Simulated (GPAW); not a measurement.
# As K-edge XANES of zinc-blende (GaAs)₁₋ₓ(InAs)ₓ at x = 1

Aim: the As K edge in zinc-blende (GaAs)₁₋ₓ(InAs)ₓ at x = 1, one member of a composition series.

Program: GPAW 26.7.0. Level of theory: X-ray absorption from dipole matrix elements to empty bands, plane-wave PAW LDA. Results are calculated unless marked as measured.

Most raw output is cut from this account.

## (1) Starting point

Symmetry: F-43m, No. 216, cubic system. Conventional cell: a = 6.058 Å, b = 6.058 Å, c = 6.058 Å, α = 90.00°, β = 90.00°, γ = 90.00°. In has 4 As at 2.62 Å nearest. As has 4 In at 2.62 Å nearest. 16-atom zinc-blende cell, 8 of 8 Ga sites taken by In at random, lattice constants typed for the ends and interpolated (Vegard). Farther neighbours are not listed.

Structure file:

```cif
data_structure
_symmetry_space_group_name_H-M 'F-43m'
_symmetry_Int_Tables_number 216
_cell_length_a 6.0580
_cell_length_b 6.0580
_cell_length_c 6.0580
_cell_angle_alpha 90.000
_cell_angle_beta 90.000
_cell_angle_gamma 90.000
_cell_volume 222.32
loop_
_atom_site_label
_atom_site_type_symbol
_atom_site_symmetry_multiplicity
_atom_site_Wyckoff_symbol
_atom_site_fract_x
_atom_site_fract_y
_atom_site_fract_z
_atom_site_occupancy
In1 In 4 a 0.00000 0.00000 0.00000 1
As1 As 4 c 0.25000 0.75000 0.75000 1
```

## (2) Ground state of the crystal

The ground state comes first: it tells whether the system has a gap, which decides how the excited electron is treated.

scf.py

```python
import numpy as np
from ase import Atoms
from ase.parallel import parprint, paropen
from gpaw import GPAW, PW, FermiDirac, Mixer, MixerDif, setup_paths
from gpaw.test import gen
setup_paths.insert(0, '.')
gen('As', name='nch1s', xcname='LDA', corehole=(1, 0, 0), write_xml=True)
from gpaw.mpi import world
world.barrier()

atoms = Atoms('InAsInAsInAsInAsInAsInAsInAsInAs',
    cell=[[0, 6.058, 6.058],
     [6.058, 0, 6.058],
     [6.058, 6.058, 0]],
    scaled_positions=[[0, 0, 0],
     [0.125, 0.125, 0.125],
     [0, 0, 0.5],
     [0.125, 0.125, 0.625],
     [0, 0.5, 0],
     [0.125, 0.625, 0.125],
     [0, 0.5, 0.5],
     [0.125, 0.625, 0.625],
     [0.5, 0, 0],
     [0.625, 0.125, 0.125],
     [0.5, 0, 0.5],
     [0.625, 0.125, 0.625],
     [0.5, 0.5, 0],
     [0.625, 0.625, 0.125],
     [0.5, 0.5, 0.5],
     [0.625, 0.625, 0.625]],
    pbc=True)
atoms.calc = calc = GPAW(legacy_gpaw=True, mode=PW(400, force_complex_dtype=True), xc='LDA', setups={1: 'nch1s'},
    kpts={'size': (4, 4, 4), 'gamma': True}, occupations=FermiDirac(0.05),
    charge=0, mixer=Mixer(0.1, 5, 50), maxiter=150,
    convergence={'density': 0.0001, 'eigenstates': 1e-6}, txt='scf.txt')
energy = atoms.get_potential_energy() + calc.get_reference_energy()
ef = calc.get_fermi_level()
out = dict(energy=energy, fermi=ef, forces=atoms.get_forces().tolist())
parprint(f'all-electron energy {energy:.4f} eV, Fermi level {ef:.4f} eV')
ev = np.array([[calc.get_eigenvalues(k, s) for k in range(len(calc.get_ibz_k_points()))] for s in range(calc.get_number_of_spins())])
out['homo'], out['lumo'], out['counts'] = ev[ev < ef].max(), ev[ev > ef].min(), sorted(set((ev < ef).sum((0, 2)).tolist()))
out['filled'] = (ev[:, 0] < ef).sum(1).tolist()
import json
with paropen('out.json', 'w') as f:
    json.dump(out, f)
```

Started as:

```console
> OMP_NUM_THREADS=1 mpirun -n 4 gpaw python scf.py
```

Wall time 67 s (4 MPI ranks of Arm Neoverse V2, shared host); peak memory 0.38 GiB.

The mesh shows no gap, so the system is treated as a metal and the core electron is put at the Fermi level (neutral cell).

## (3) Reference energy of the cell

The photon energy needs a difference of total energies, so the cell and mesh of the coming hole run are first run without a hole.

scf.py: that of step 2 with these lines changed.

```diff
@@ -32,3 +32,3 @@
 atoms.calc = calc = GPAW(legacy_gpaw=True, mode=PW(400, force_complex_dtype=True), xc='LDA', setups={1: 'nch1s'},
-    kpts={'size': (4, 4, 4), 'gamma': True}, occupations=FermiDirac(0.05),
+    kpts={'size': (3, 3, 3), 'gamma': True}, occupations=FermiDirac(0.1),
     charge=0, mixer=Mixer(0.1, 5, 50), maxiter=150,
```

Run time: 32 s. Hardware: 4 MPI ranks; peak memory 0.27 GiB; 2.1 min of CPU time.

Reference energy: -1770106.402 eV with the cores included.

## (4) Spectrum with XCH, As atom 2

The holes are 8.6 Å apart. In GPAW the data set carries the hole's charge, so charge=0 means a charged cell and charge=-1 a neutral one. The excited electron is kept in the cell, where it fills the lowest empty states and screens the hole. After the field has converged, empty bands are computed with the density fixed and the dipole matrix elements are summed.

The absorber has 4 In at 2.62 Å (tetrahedral).

xas.py

```python
import numpy as np
from ase import Atoms
from ase.parallel import parprint, paropen
from gpaw import GPAW, PW, FermiDirac, Mixer, MixerDif, setup_paths
from gpaw.test import gen
setup_paths.insert(0, '.')
gen('As', name='fch1s', xcname='LDA', corehole=(1, 0, 1), write_xml=True)
from gpaw.mpi import world
world.barrier()

atoms = Atoms('InAsInAsInAsInAsInAsInAsInAsInAs',
    cell=[[0, 6.058, 6.058],
     [6.058, 0, 6.058],
     [6.058, 6.058, 0]],
    scaled_positions=[[0, 0, 0],
     [0.125, 0.125, 0.125],
     [0, 0, 0.5],
     [0.125, 0.125, 0.625],
     [0, 0.5, 0],
     [0.125, 0.625, 0.125],
     [0, 0.5, 0.5],
     [0.125, 0.625, 0.625],
     [0.5, 0, 0],
     [0.625, 0.125, 0.125],
     [0.5, 0, 0.5],
     [0.625, 0.125, 0.625],
     [0.5, 0.5, 0],
     [0.625, 0.625, 0.125],
     [0.5, 0.5, 0.5],
     [0.625, 0.625, 0.625]],
    pbc=True)
atoms.calc = calc = GPAW(legacy_gpaw=True, mode=PW(400, force_complex_dtype=True), xc='LDA', setups={1: 'fch1s'},
    kpts={'size': (3, 3, 3), 'gamma': True}, occupations=FermiDirac(0.1),
    charge=-1, mixer=Mixer(0.1, 5, 50), maxiter=150,
    convergence={'density': 0.0001, 'eigenstates': 1e-6}, txt='scf.txt')
energy = atoms.get_potential_energy() + calc.get_reference_energy()
ef = calc.get_fermi_level()
out = dict(energy=energy, fermi=ef, forces=atoms.get_forces().tolist())
parprint(f'all-electron energy {energy:.4f} eV, Fermi level {ef:.4f} eV')
ev = np.array([[calc.get_eigenvalues(k, s) for k in range(len(calc.get_ibz_k_points()))] for s in range(calc.get_number_of_spins())])
out['homo'], out['lumo'], out['counts'] = ev[ev < ef].max(), ev[ev > ef].min(), sorted(set((ev < ef).sum((0, 2)).tolist()))
out['filled'] = (ev[:, 0] < ef).sum(1).tolist()

from ase.units import Ha
from gpaw.xas import dipole_matrix_elements
nb = int(calc.get_number_of_electrons() / 2) + 227
top, nb = nb, nb + 8 + nb // 12
nscf = calc.fixed_density(kpts={'size': (4, 4, 4), 'gamma': True}, nbands=nb,
    convergence={'bands': top, 'eigenstates': 5e-3}, maxiter=60, txt='nscf.txt')
cell = atoms.cell.array
ops = [cell.T @ U.T @ np.linalg.inv(cell.T) for U in nscf.wfs.kd.symmetry.op_scc]
E = np.arange(-6, 30, 0.1)
fwhm = np.interp(E, [4, 25], [2.14, 3.5])
Y, X, zero, highest = 0, 0, 1e9, 1e9
for spin in range(nscf.get_number_of_spins()):
    wfs = nscf.wfs
    mine = wfs.bd.get_slice()  # this rank's bands
    A = dipole_matrix_elements(wfs.setups[1])
    eps = np.zeros((wfs.kd.nibzkpts, nb))
    d = np.zeros((3, A.shape[1], wfs.kd.nibzkpts, nb), complex)
    for kpt in wfs.kpt_u:
        if kpt.s == spin and 1 in kpt.P_ani:
            eps[kpt.k, mine] = kpt.eps_n * Ha
            d[:, :, kpt.k, mine] = (kpt.weight * wfs.nspins / 2) ** 0.5 * np.inner(A, kpt.P_ani[1])
    world.sum(eps)
    world.sum(d)
    T = np.einsum('amkn,bmkn->abkn', d, d.conj()).real
    T = sum(np.einsum('ai,ijkn,bj->abkn', R, T, R) for R in ops) / len(ops)
    empty = eps > ef
    zero, highest = min(zero, eps[empty].min()), min(highest, eps[:, top - 1].min())
    lines = [(eps, T, empty)] if spin == 0 else lines + [(eps, T, empty)]
for eps, T, empty in lines:
    f = np.einsum('aakn->akn', T).reshape(3, -1)
    x = eps.ravel() - zero
    w = np.interp(x, E, fwhm) / 2.35482
    g = np.exp(-0.5 * ((E[:, None] - x) / w) ** 2) / (w * (2 * np.pi) ** 0.5)
    Y = Y + (f * empty.ravel()) @ g.T
    X = X + (f * ~empty.ravel()) @ g.T
out.update(E=E.round(2).tolist(), xas=Y.tolist(), xes=X.tolist(), zero=zero, valid=highest - zero, nk=len(eps), nb=nb)
for i in range(0, len(E), 10):
    parprint(f'{E[i]:7.2f}', *(f'{v:10.3e}' for v in Y[:, i]))
import json
with paropen('out.json', 'w') as f:
    json.dump(out, f)
```

Started as:

```console
> OMP_NUM_THREADS=1 mpirun -n 4 gpaw python xas.py
```

It took 4.9 min on 4 MPI ranks; peak memory 0.64 GiB; 20 min of CPU time.

The As K spectrum, As atom 2, excited-electron core hole (neutral cell) (energy from the lowest empty level; intensity scaled to a mean of 1 over the first 20 eV):

| E (eV) | intensity |
| --- | --- |
| -2.0 | 0.02 |
| -1.5 | 0.07 |
| -1.0 | 0.19 |
| -0.5 | 0.42 |
| 0.0 | 0.74 |
| 0.5 | 1.05 |
| 1.0 | 1.27 |
| 1.5 | 1.37 |
| 2.0 | 1.41 |
| 2.5 | 1.47 |
| 3.0 | 1.54 |
| 3.5 | 1.55 |
| 4.0 | 1.50 |
| 4.5 | 1.45 |
| 5.0 | 1.42 |
| 5.5 | 1.39 |
| 6.0 | 1.35 |
| 6.5 | 1.28 |
| 7.0 | 1.18 |
| 7.5 | 1.04 |
| 8.0 | 0.87 |
| 8.5 | 0.72 |
| 9.0 | 0.62 |
| 9.5 | 0.61 |
| 10.0 | 0.65 |
| 10.5 | 0.71 |
| 11.0 | 0.78 |
| 11.5 | 0.83 |
| 12.0 | 0.85 |
| 12.5 | 0.86 |
| 13.0 | 0.86 |
| 13.5 | 0.85 |
| 14.0 | 0.84 |
| 14.5 | 0.83 |
| 15.0 | 0.82 |
| 15.5 | 0.79 |
| 16.0 | 0.76 |
| 16.5 | 0.73 |
| 17.0 | 0.71 |
| 17.5 | 0.73 |
| 18.0 | 0.77 |
| 18.5 | 0.83 |
| 19.0 | 0.88 |
| 19.5 | 0.92 |
| 20.0 | 0.94 |
| 20.5 | 0.96 |
| 21.0 | 0.97 |
| 21.5 | 0.98 |
| 22.0 | 0.97 |
| 22.5 | 0.95 |
| 23.0 | 0.90 |
| 23.5 | 0.85 |
| 24.0 | 0.80 |
| 24.5 | 0.76 |
| 25.0 | 0.75 |
| 25.5 | 0.78 |
| 26.0 | 0.82 |
| 26.5 | 0.89 |
| 27.0 | 0.97 |
| 27.5 | 1.04 |
| 28.0 | 1.08 |

Main maxima below 27 eV (height): 3.4 eV (1.55), 12.6 eV (0.86) and 21.6 eV (0.98). A K edge sees empty p states on the absorber.

The energy difference (zero at 11880 eV) isn't read as a photon energy: for so heavy an absorber the terms left out (the hole's spin, the functional's error) amount to tens of eV or more.

## (5) Results

```yaml
absorber_and_edge: As K, atom 2 of the ground-state input (counted from 1)
surroundings: 4 In at 2.62 Å (tetrahedral)
highest_intensity_below_24_ev: 3.4 eV above the zero, height 1.55
```

The As K edge of atom 2, with 4 In at 2.62 Å (tetrahedral), has its highest intensity of the first 24 eV at 3.4 eV above the zero, 1.6 times the mean level of the first 20 eV (Gaussian full width 2.14 eV up to 4 eV, rising linearly to 3.5 eV at 25 eV). The script folds with a Gaussian, whereas the core hole's own line is a Lorentzian, so the onset is too steep and the first peak too high. The unit cell's mesh shows no gap over 0.35 eV. That is right for a metallic compound; for a small-gap or correlated insulator it would be the fault of the functional or of the assumed magnetic order, and the hole would be screened too well. Lifetime broadening is put in by hand, and intensities beyond about 20 eV depend on it and on the partial waves.

[Logs are printed without paths, hosts, clocks, repeated set-up lines and the standing remarks that a program may print on its own settings, such as how far it seeks lower states.]

[Hosts, paths, dates, database ids (printed as entryN), source tags and the programs' standing remarks are cut or masked in the printed files.]

[Lists of maxima count a maximum above −3 eV only where it reaches 4 % of the highest in the window and stands out from its surroundings by 2 % of it (1.5 % where it reaches 55 %); shoulders and weaker maxima are passed over, and of the rest the first, up to two pre-edge ones and the few strongest are named.]
